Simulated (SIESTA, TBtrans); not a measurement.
# Transport through 17 atomic layers of ZnSe(001), Se-terminated, between Au(100) leads (relaxed at zero bias, lead layers held), part 2 of 3

Aim: how much does the transmission of 17 atomic layers of ZnSe(001), Se-terminated, between Au(100) leads (relaxed at zero bias, lead layers held) hang on the level of theory, and what does each level cost? The current runs along the third cell vector; the first and last atoms are layers of the leads.

SIESTA 5.4.2 and TBtrans 5.4.2; PBE, numerical atomic orbitals (DZP), PseudoDojo norm-conserving files converted to PSML; other levels are named step by step (the session's first sound run).

So far. Step 2 (Relaxing the channel): The path lists 7 of the run's 8 geometries; the energy of the last one is missing from the table. From the first geometry to the last the energy changes by -0.811 eV. Step 3 (One principal layer of the lead): SIESTA lists orbital radii in bohr. The longest on the lead's atoms, 6.13 bohr, is 3.24 Å, so two such orbitals overlap up to 6.49 Å; the nearest atoms of layers two apart are 10.63 Å apart.

### 4. Self-consistent junction, 0 V, case PBE, DZP, periodic

This step: PBE, numerical atomic orbitals (DZP), PseudoDojo norm-conserving files converted to PSML; periodic run of the junction (SIESTA 5.4.2).

System of this step: 17 atomic layers of ZnSe(001), Se-terminated, between Au(100) leads as built, then relaxed. The cell holds 43 atoms: 26 Au, 9 Se and 8 Zn. Cell: a = 4.170 Å, b = 4.170 Å, c = 50.653 Å, α = 90.0°, β = 90.0°, γ = 90.0°. Regions: left electrode layer, 8 atoms (8 Au); scattering region, 27 atoms (10 Au, 9 Se and 8 Zn); right electrode layer, 8 atoms (8 Au). The structure's axis is c.

The junction runs as a periodic cell, and its Hamiltonian is saved for the transmission.

The input, DEV.fdf:

```
SystemLabel DEV
NumberOfAtoms 43
NumberOfSpecies 3
%block ChemicalSpeciesLabel
  1 79 Au
  2 34 Se
  3 30 Zn
%endblock ChemicalSpeciesLabel
LatticeConstant 1.0 Ang
%block LatticeVectors
  4.170000 0.000000 0.000000
  0.000000 4.170000 0.000000
  0.000000 0.000000 50.652576
%endblock LatticeVectors
AtomicCoordinatesFormat Ang
%block AtomicCoordinatesAndAtomicSpecies
  0.000000 0.000000 1.042500 1
  2.085000 2.085000 1.042500 1
  2.085000 0.000000 3.127500 1
  0.000000 2.085000 3.127500 1
  0.000000 0.000000 5.212500 1
  2.085000 2.085000 5.212500 1
  2.085000 0.000000 7.297500 1
  0.000000 2.085000 7.297500 1
  0.000000 0.000000 9.312534 1
  2.085000 2.085000 9.307152 1
  2.085000 -0.000000 11.245761 1
  -0.000000 2.085000 11.411727 1
  0.000000 0.000000 13.252703 2
  2.085000 0.000000 14.614949 3
  2.085000 2.085000 15.949154 2
  0.000000 2.085000 17.317066 3
  -0.000000 0.000000 18.697353 2
  2.085000 0.000000 20.092591 3
  2.085000 2.085000 21.491460 2
  0.000000 2.085000 22.890558 3
  -0.000000 0.000000 24.289594 2
  2.085000 0.000000 25.686556 3
  2.085000 2.085000 27.083119 2
  -0.000000 2.085000 28.476701 3
  -0.000000 0.000000 29.869057 2
  2.085000 0.000000 31.247755 3
  2.085000 2.085000 32.615065 2
  0.000000 2.085000 33.950831 3
  0.000000 -0.000000 35.319411 2
  2.085000 0.000000 37.169529 1
  0.000000 2.085000 37.324500 1
  -0.000000 0.000000 39.272725 1
  2.085000 2.085000 39.281592 1
  2.085000 -0.000000 41.318052 1
  -0.000000 2.085000 41.319574 1
  0.000000 0.000000 43.355076 1
  2.085000 2.085000 43.355076 1
  2.085000 0.000000 45.440076 1
  0.000000 2.085000 45.440076 1
  0.000000 0.000000 47.525076 1
  2.085000 2.085000 47.525076 1
  2.085000 0.000000 49.610076 1
  0.000000 2.085000 49.610076 1
%endblock AtomicCoordinatesAndAtomicSpecies
XC.Functional GGA
XC.Authors PBE
PAO.BasisSize DZP
PAO.EnergyShift 0.01 Ry
PAO.SplitNorm 0.15
Mesh.Cutoff 300 Ry
ElectronicTemperature 300 K
Spin non-polarized
MaxSCFIterations 200
SCF.MustConverge true
SCF.DM.Tolerance 0.0001
SCF.H.Tolerance 0.001 eV
SCF.Mixer.Method Pulay
SCF.Mixer.Weight 0.05
SCF.Mixer.History 10
WriteMullikenPop 1
%block kgrid.MonkhorstPack
  6 0 0 0.0
  0 6 0 0.0
  0 0 2 0.0
%endblock kgrid.MonkhorstPack
%block TS.Elecs
  Left
  Right
%endblock TS.Elecs
%block TS.Elec.Left
  HS ELEC.TSHS
  DM-init bulk
  chemical-potential Left
  semi-inf-direction -A3
  electrode-position 1
  bulk true
  Eta 0.0001 eV
  Out-of-core true
  tbt.Out-of-core false
%endblock TS.Elec.Left
%block TS.Elec.Right
  HS ELEC.TSHS
  DM-init bulk
  chemical-potential Right
  semi-inf-direction +A3
  electrode-position end -1
  bulk true
  Eta 0.0001 eV
  Out-of-core true
  tbt.Out-of-core false
%endblock TS.Elec.Right
%block TS.ChemPots
  Left
  Right
%endblock TS.ChemPots
%block TS.ChemPot.Left
  mu V/2
  contour.eq
    begin
      C-Left
      T-Left
    end
%endblock TS.ChemPot.Left
%block TS.Contour.C-Left
  part circle
  from -150.0 eV + V/2 to -10 kT + V/2
  points 40
  method g-legendre
%endblock TS.Contour.C-Left
%block TS.Contour.T-Left
  part tail
  from prev to inf
  points 10
  method g-fermi
%endblock TS.Contour.T-Left
%block TS.ChemPot.Right
  mu -V/2
  contour.eq
    begin
      C-Right
      T-Right
    end
%endblock TS.ChemPot.Right
%block TS.Contour.C-Right
  part circle
  from -150.0 eV - V/2 to -10 kT - V/2
  points 40
  method g-legendre
%endblock TS.Contour.C-Right
%block TS.Contour.T-Right
  part tail
  from prev to inf
  points 10
  method g-fermi
%endblock TS.Contour.T-Right
TS.Elecs.Neglect.Principal true
TS.Contours.Eq.Pole 2.5 eV
%block TS.Contours.nEq
  neq
%endblock TS.Contours.nEq
%block TS.Contour.nEq.neq
  part line
  from -|V|/2 - 5 kT to |V|/2 + 5 kT
  delta 0.02 eV
  method mid-rule
%endblock TS.Contour.nEq.neq
Diag.ParallelOverK true
SaveElectrostaticPotential true
DM.UseSaveDM true
SolutionMethod diagon
TS.HS.Save true
```

The run is started by

```
> OMP_NUM_THREADS=1 mpirun -n 4 siesta DEV.fdf > periodic.scf0.out
```

The program printed:

```text
[set-up: chosen lines alone; mixer, timer, moment and ruler lines and repeats of a warning are left out throughout]
                           *  WELCOME TO SIESTA  *
reinit: Reading from file DEV.fdf
reinit: System Label: DEV
Semicore shell(s) with  8 electrons included in the valence for Au
Semicore shell(s) with 10 electrons included in the valence for Se
Semicore shell(s) with  8 electrons included in the valence for Zn
# WARNING: This information might be incomplete!
siesta: System type = bulk
initatomlists: Number of atoms, orbitals, and projectors:     43   808   956
redata: Spin configuration                          = none
redata: Mesh Cutoff                                 =   300.0000 Ry
redata: Max. number of SCF Iter                     =      200
Total number of electrons:   798.000000
siesta: k-grid: Number of k-points = 46
Attempting to read DM from file... Failed...
InitMesh: MESH = 48 x 48 x 540 = 1244160
InitMesh: Mesh cutoff (required, used) =   300.000   314.113 Ry
[...]
iscf     Eharris(eV)        E_KS(eV)     FreeEng(eV)     dDmax    Ef(eV) dHmax(eV)
   scf:    1  -179103.021752  -179673.651616  -179673.677006  1.915916  0.450021 79.309614
   scf:    2  -145654.992692  -168885.114405  -168885.243425  3.406117  0.457188838.197889
   scf:    3  -180122.887249  -179822.191045  -179822.222519  3.386675  0.082257 39.983397
   scf:    4  -179823.614009  -179853.037893  -179853.066266  0.319235 -0.083045 43.418538
   scf:    5  -179796.614102  -179852.156137  -179852.176203  0.186821 -0.244896 54.548063
   scf:    6  -179977.267033  -179936.650427  -179936.675178  0.294640 -0.670695 17.402770
   scf:    7  -180006.415113  -179981.829866  -179981.847959  0.289011 -1.511926 15.985155
   scf:    8  -179996.761513  -179991.293907  -179991.306624  0.165473 -1.858702  6.548957
   scf:    9  -179991.972534  -179992.482317  -179992.493079  0.108135 -2.006982  4.483223
   scf:   10  -179993.171636  -179993.057421  -179993.068591  0.059741 -1.889553  3.345388
   scf:   11  -179992.762904  -179993.062786  -179993.074892  0.057914 -1.941158  3.843159
   scf:   12  -179993.210399  -179993.272966  -179993.284631  0.041040 -1.987864  2.383532
   scf:   13  -179993.281409  -179993.342556  -179993.354478  0.022876 -1.958229  1.314802
   scf:   14  -179993.398874  -179993.397639  -179993.409761  0.011495 -1.969145  0.360879
   scf:   15  -179993.403308  -179993.402389  -179993.414499  0.004943 -1.966275  0.240375
   scf:   16  -179993.404834  -179993.403810  -179993.415907  0.001540 -1.970196  0.224676
   scf:   17  -179993.410412  -179993.408207  -179993.420268  0.005938 -1.982042  0.089805
   scf:   18  -179993.409001  -179993.408758  -179993.420825  0.001110 -1.982203  0.055235
   scf:   19  -179993.409902  -179993.409358  -179993.421405  0.000884 -1.982600  0.036944
   scf:   20  -179993.410783  -179993.410204  -179993.422196  0.002084 -1.984397  0.018675
   scf:   21  -179993.410275  -179993.410241  -179993.422230  0.000270 -1.984507  0.011030
   scf:   22  -179993.410310  -179993.410280  -179993.422267  0.000414 -1.984851  0.008242
   scf:   23  -179993.410287  -179993.410284  -179993.422270  0.000061 -1.984935  0.006923
   scf:   24  -179993.410295  -179993.410289  -179993.422274  0.000094 -1.985146  0.003444
   scf:   25  -179993.410296  -179993.410293  -179993.422276  0.000074 -1.985276  0.003033
   scf:   26  -179993.410300  -179993.410297  -179993.422278  0.000082 -1.985396  0.002293
   scf:   27  -179993.410307  -179993.410302  -179993.422280  0.000108 -1.985569  0.002471
   scf:   28  -179993.410305  -179993.410304  -179993.422280  0.000039 -1.985654  0.001883
   scf:   29  -179993.410306  -179993.410305  -179993.422280  0.000027 -1.985729  0.001741
   scf:   30  -179993.410305  -179993.410305  -179993.422280  0.000023 -1.985831  0.000867
SCF Convergence by DM+H criterion
max |DM_out - DM_in|         :     0.0000232344
max |H_out - H_in|      (eV) :     0.0008668048
SCF cycle converged after 30 iterations
[...]
siesta: E_KS(eV) =          -179993.4103
[...]
Max    0.351594    constrained
[...]
siesta: Final energy (eV):
siesta:  Band Struct. =  -28249.945505
siesta:       Kinetic =   69517.272656
siesta:       Hartree =  150682.000028
siesta:         Edftu =       0.000000
siesta:       Eso     =       0.000000
siesta:    Ext. field =       0.000000
siesta:         Exch. =  -27621.652426
siesta:         Corr. =   -1632.444516
siesta:     Bulk bias =       0.000000
siesta:   Exch.-corr. =  -29254.096942
siesta:  Ion-electron = -376218.248683
siesta:       Ion-ion =    5279.662636
siesta:       Ekinion =       0.000000
siesta: D3 dispersion =       0.000000
siesta:         Total = -179993.410305
siesta:         Fermi =      -1.985831
[...]
WARNING: BASIS_ENTHALPY and BASIS_HARRIS_ENTHALPY files are deprecated. They will be removed in future releases.
[...]
Job completed
Job completed
```

Elapsed: 15 min, on 4 MPI ranks of Arm Neoverse V2, shared host; peak memory 1.4 GiB.

This step gave:

* free energy: -179993.4223 eV
* Fermi energy: -1.986 eV
* orbitals: 808
* lead step: -0.02529 eV

This run is periodic; the leads' self-energies come in only at the next step. Counted from each run's Fermi level, the end layer's on-site energies lie 0.025 eV from those of the bulk electrode, a small step on average.

### 5. T(E) at 0 V, case PBE, DZP, periodic

This step: PBE, numerical atomic orbitals (DZP), PseudoDojo norm-conserving files converted to PSML; Hamiltonian of the periodic cell between leads' self-energies (TBtrans 5.4.2).

With the Hamiltonian fixed, the transmission follows on an energy grid along the real axis; no further self-consistency is needed.

The input, TBT.fdf:

```
TS.Voltage 0 eV
TBT.HS DEV.TSHS
%block TBT.k
  12 0 0 0.0
  0 12 0 0.0
  0 0 1 0.0
%endblock TBT.k
%block TBT.Contour.line
  from -1.02 eV to 1.02 eV
  delta 0.04 eV
  method mid-rule
%endblock TBT.Contour.line
TBT.T.Bulk true
TBT.DOS.Gf true
TBT.T.Eig 0
TBT.Elecs.Eta 0.0001 eV
%include DEV.fdf
```

The run is started by

```
> OMP_NUM_THREADS=1 mpirun -n 4 tbtrans TBT.fdf > periodic.tbt0.out
```

The program printed:

```text
[set-up: chosen lines alone; mixer, timer, moment and ruler lines and repeats of a warning are left out throughout]
                           *  WELCOME TO TBtrans  *
reinit: Reading from file TBT.fdf
reinit: System Label: DEV
tbt: Number of transport k-points = 74
tbt: Electronic temperature (reference)             =  300.0000 K
tbt: No applied bias
tbt:           >> Electrodes <<
tbt: >> Left
tbt:   Chemical shift                               =    0.000000 eV
tbt:   Electronic temperature                       =  300.000000 K
tbt:   Electrode self-energy imaginary Eta          =  0.1000E-03 eV
tbt: >> Right
tbt:   Chemical shift                               =    0.000000 eV
tbt:   Electronic temperature                       =  300.000000 K
tbt:   Electrode self-energy imaginary Eta          =  0.1000E-03 eV
ts:              >> TBtrans contour <<
 Left principal cell is perfect!
 Right principal cell is perfect!
Region (27): [A]-device
  [ 9 -- 35 ]
  [ 1 -- 8 ]
  [ 9 -- 14 ]
  [ 36 -- 43 ]
  [ 30 -- 35 ]
Region (7): [TRI] device region
tbt: [memory] sum of electrode and sparse: 10.703 MB
tbt: Estimated file size of DEV.TBT.nc: 11.685 MB
[...]
Currents (ensure entire Fermi function window):
Left -> Right, V [V] / I [A]:  0.00000     V /  0.00000     A
Left -> Right, V [V] / P [W]:  0.00000     V /  0.00000     W
```

It took 6 min on 4 MPI ranks; peak memory 0.23 GiB.

Numbers from this step:

```yaml
transmission_at_the_fermi_level: 5.30e-4
open_channels_of_the_lead: 1.923
conductance: 5.39e-4 G₀
conductance_per_area: 2.40e11 S/m²
thermopower: -15.94 μV/K
```

One spin. Table of transmission by energy, zero at the Fermi level:

| energy (eV) | transmission |
| --- | --- |
| -1.000 | 0.00420 |
| -0.920 | 0.00244 |
| -0.880 | 0.00186 |
| -0.800 | 0.00131 |
| -0.720 | 0.00310 |
| -0.640 | 0.00142 |
| -0.600 | 6.8e-4 |
| -0.520 | 5.5e-4 |
| -0.440 | 4.8e-4 |
| -0.360 | 4.4e-4 |
| -0.320 | 4.2e-4 |
| -0.240 | 4.1e-4 |
| -0.160 | 4.2e-4 |
| -0.120 | 4.4e-4 |
| -0.040 | 4.9e-4 |
| 0.000 | 5.3e-4 |
| 0.040 | 5.8e-4 |
| 0.120 | 7.3e-4 |
| 0.160 | 8.4e-4 |
| 0.240 | 0.00117 |
| 0.320 | 0.00179 |
| 0.360 | 0.00228 |
| 0.440 | 0.00392 |
| 0.520 | 0.00648 |
| 0.600 | 0.00807 |
| 0.640 | 0.00809 |
| 0.720 | 0.00985 |
| 0.800 | 0.0183 |
| 0.880 | 0.0304 |
| 0.920 | 0.0291 |
| 1.000 | 0.0224 |

At the mean Fermi level; k in fractions of b1, b2. Transmission by k, the first 40 of 74 rows:

| k1 | k2 | weight | t |
| --- | --- | --- | --- |
| -0.4167 | 0 | 0.01389 | 9.59e-5 |
| -0.3333 | 0 | 0.01389 | 6.16e-5 |
| -0.25 | 0 | 0.01389 | 4.91e-5 |
| -0.1667 | 0 | 0.01389 | 6.88e-5 |
| -0.08333 | 0 | 0.01389 | 0.002084 |
| 0 | 0 | 0.006944 | 0.06636 |
| 0.5 | 0 | 0.006944 | 1.01e-4 |
| -0.4167 | 0.08333 | 0.01389 | 1.08e-5 |
| -0.3333 | 0.08333 | 0.01389 | 7.87e-6 |
| -0.25 | 0.08333 | 0.01389 | 1.01e-5 |
| -0.1667 | 0.08333 | 0.01389 | 5.93e-6 |
| -0.08333 | 0.08333 | 0.01389 | 1.42e-5 |
| 0 | 0.08333 | 0.01389 | 0.002079 |
| 0.08333 | 0.08333 | 0.01389 | 1.42e-5 |
| 0.1667 | 0.08333 | 0.01389 | 5.93e-6 |
| 0.25 | 0.08333 | 0.01389 | 1.01e-5 |
| 0.3333 | 0.08333 | 0.01389 | 7.87e-6 |
| 0.4167 | 0.08333 | 0.01389 | 1.08e-5 |
| 0.5 | 0.08333 | 0.01389 | 1.09e-5 |
| -0.4167 | 0.1667 | 0.01389 | 1.47e-8 |
| -0.3333 | 0.1667 | 0.01389 | 2.92e-8 |
| -0.25 | 0.1667 | 0.01389 | 7.63e-8 |
| -0.1667 | 0.1667 | 0.01389 | 2.25e-7 |
| -0.08333 | 0.1667 | 0.01389 | 6.25e-6 |
| 0 | 0.1667 | 0.01389 | 6.96e-5 |
| 0.08333 | 0.1667 | 0.01389 | 6.25e-6 |
| 0.1667 | 0.1667 | 0.01389 | 2.25e-7 |
| 0.25 | 0.1667 | 0.01389 | 7.63e-8 |
| 0.3333 | 0.1667 | 0.01389 | 2.92e-8 |
| 0.4167 | 0.1667 | 0.01389 | 1.47e-8 |
| 0.5 | 0.1667 | 0.01389 | 1.26e-8 |
| -0.4167 | 0.25 | 0.01389 | 2.34e-8 |
| -0.3333 | 0.25 | 0.01389 | 9.08e-9 |
| -0.25 | 0.25 | 0.01389 | 2.68e-9 |
| -0.1667 | 0.25 | 0.01389 | 7.28e-8 |
| -0.08333 | 0.25 | 0.01389 | 9.70e-6 |
| 0 | 0.25 | 0.01389 | 4.87e-5 |
| 0.08333 | 0.25 | 0.01389 | 9.70e-6 |
| 0.1667 | 0.25 | 0.01389 | 7.28e-8 |
| 0.25 | 0.25 | 0.01389 | 2.68e-9 |

Mulliken DOS an atom, one spin over height of the atomic layer and energy from the Fermi level.

Ten even steps from '_' (0.000 states/eV) to '@' (0.525 states/eV), each cell a mean:
```
::::..______________________________..::::::
::::..______________________________..::::::
::::..______________________________..::::::
::::..______________________________..::::::
::::..______________________________..::::::
::::..______________________________..::::::
::::::______________________________..::::::
::::::______________________________::::::--
::::::______________________________::::::::
::::::______________________________::::::::
::::::______________________________::::::::
::::::______________________________::::::::
::::::______________________________::::::::
::::::______________________________::::::::
::--##______________________________%%--::::
::==@@__..______________________..__@@==::::
::--**__..__________________________==--::::
::--++__..______________________..__++--::::
::==%%__..______________________..__@@==::::
::--**__..______________________..__**--::::
----++__..______________________..__++--::::
--==**__..______________________..__**==----
```
Columns: height of the atomic layer (Å) from 9.31 to 41.3 (not evenly spaced); rows upwards: energy from the Fermi level (eV) from -1 to 1.

One spin. Table of open channels of the lead by energy, zero at the Fermi level:

| energy (eV) | open channels of the lead |
| --- | --- |
| -1.000 | 1.62 |
| -0.960 | 1.62 |
| -0.880 | 1.56 |
| -0.840 | 1.62 |
| -0.800 | 1.62 |
| -0.720 | 1.67 |
| -0.680 | 1.67 |
| -0.640 | 1.70 |
| -0.560 | 1.70 |
| -0.520 | 1.76 |
| -0.440 | 1.78 |
| -0.400 | 1.78 |
| -0.360 | 1.78 |
| -0.280 | 1.81 |
| -0.240 | 1.81 |
| -0.200 | 1.81 |
| -0.120 | 1.87 |
| -0.080 | 1.92 |
| -0.040 | 1.92 |
| 0.000 | 1.92 |
| 0.040 | 1.92 |
| 0.080 | 1.87 |
| 0.120 | 1.87 |
| 0.200 | 1.92 |
| 0.240 | 1.92 |
| 0.280 | 1.92 |
| 0.360 | 1.98 |
| 0.400 | 1.98 |
| 0.440 | 1.98 |
| 0.520 | 1.92 |
| 0.560 | 1.98 |
| 0.640 | 1.98 |
| 0.680 | 1.98 |
| 0.720 | 2.01 |
| 0.800 | 2.06 |
| 0.840 | 2.06 |
| 0.880 | 2.06 |
| 0.960 | 2.09 |
| 1.000 | 2.15 |

One spin; device region. Density of states, device against energy, zero at the Fermi level; read off at these points:

| energy (eV) | density of states, device (states/eV) |
| --- | --- |
| -1.000 | 3.23 |
| -0.920 | 2.82 |
| -0.880 | 2.44 |
| -0.800 | 2.58 |
| -0.720 | 3.32 |
| -0.640 | 2.70 |
| -0.600 | 2.14 |
| -0.520 | 2.57 |
| -0.440 | 2.65 |
| -0.360 | 3.85 |
| -0.320 | 2.00 |
| -0.240 | 1.88 |
| -0.160 | 1.76 |
| -0.120 | 1.81 |
| -0.040 | 1.78 |
| 0.000 | 1.77 |
| 0.040 | 1.77 |
| 0.120 | 1.58 |
| 0.160 | 1.59 |
| 0.240 | 1.63 |
| 0.320 | 1.79 |
| 0.360 | 1.73 |
| 0.440 | 1.60 |
| 0.520 | 1.64 |
| 0.600 | 1.64 |
| 0.640 | 1.63 |
| 0.720 | 1.63 |
| 0.800 | 1.66 |
| 0.880 | 1.74 |
| 0.920 | 1.75 |
| 0.960 | 1.86 |
| 1.000 | 1.79 |

The conductance is 5.4e-4 G0. The thermopower is negative, since T(E) rises through the Fermi level. A single transverse k-point gives 87 % of T at the Fermi level, so the value hangs on the mesh. By hand: With G0 = 2e²/h = 77.48 µS, G = 5.4e-4 × 77.48 µS = 0.0418 µS, a resistance of 23.9 MΩ a cell. Mott's formula S = −(π²k²T/3e) d ln T/dE has the factor 7.33 µV/K × eV at 300 K; T(−0.05 eV) = 4.84e-4 and T(+0.05 eV) = 5.97e-4 give a slope of 2.09 per eV and S ≈ -15.3 µV/K, against -15.9 from the full integral. Per area that is a resistance of 4.16 Ω µm². The largest transmission lies at normal incidence, 0.066.

### 6. The junction at zero bias, case basis SZP

This step: PBE, numerical atomic orbitals (SZP), PseudoDojo norm-conserving files converted to PSML; periodic run of the junction (SIESTA 5.4.2).

Changed here: basis SZP. A smaller basis is cheaper as a rule and a larger one more complete; the conductance shows what that is worth. The electrode was run again at this level first.

DEV.fdf: that of step 4 with these lines changed.

```diff
@@ -62,3 +62,3 @@
 XC.Authors PBE
-PAO.BasisSize DZP
+PAO.BasisSize SZP
 PAO.EnergyShift 0.01 Ry
```

The run is started by

```
> OMP_NUM_THREADS=1 mpirun -n 4 siesta DEV.fdf > szp.scf0.out
```

The program printed:

```text
[...]
initatomlists: Number of atoms, orbitals, and projectors:     43   568   956
siesta: k-grid: Number of k-points = 46
Attempting to read DM from file... Failed...
InitMesh: MESH = 48 x 48 x 540 = 1244160
[...]
iscf     Eharris(eV)        E_KS(eV)     FreeEng(eV)     dDmax    Ef(eV) dHmax(eV)
[...]
scf:   24  -179975.272477  -179975.272468  -179975.282190  0.000181 -1.789025  0.003402
   scf:   25  -179975.272474  -179975.272471  -179975.282194  0.000074 -1.789040  0.003109
   scf:   26  -179975.272473  -179975.272473  -179975.282197  0.000068 -1.789382  0.001254
   scf:   27  -179975.272473  -179975.272473  -179975.282197  0.000011 -1.789372  0.000820
[...]
SCF Convergence by DM+H criterion
max |DM_out - DM_in|         :     0.0000108641
max |H_out - H_in|      (eV) :     0.0008200333
SCF cycle converged after 27 iterations
siesta:         Total = -179975.272473
siesta:         Fermi =      -1.789372
Job completed
```

The job ended after 5.1 min (4 MPI ranks; peak memory 1.2 GiB).

Numbers from this step:

```yaml
free_energy: -179975.2822 eV
fermi_energy: -1.789 eV
orbitals: 568
lead_step: -0.02181 eV
```

Counted from each run's Fermi level, the end layer's on-site energies lie 0.022 eV from those of the bulk electrode, a small step on average. The largest force on an atom between the electrode layers is 0.48 eV/Å.

(Continued in part 3 of 3.)

[Logs are printed without paths, hosts, clocks, repeated set-up lines and the standing remarks that a program may print on its own settings, such as how far it seeks lower states.]

[Hosts, paths, dates, database ids (printed as entryN), source tags and the programs' standing remarks are cut or masked in the printed files.]

[The hand estimate by Mott's formula is printed only where it lies within 25 % of the full integral.]
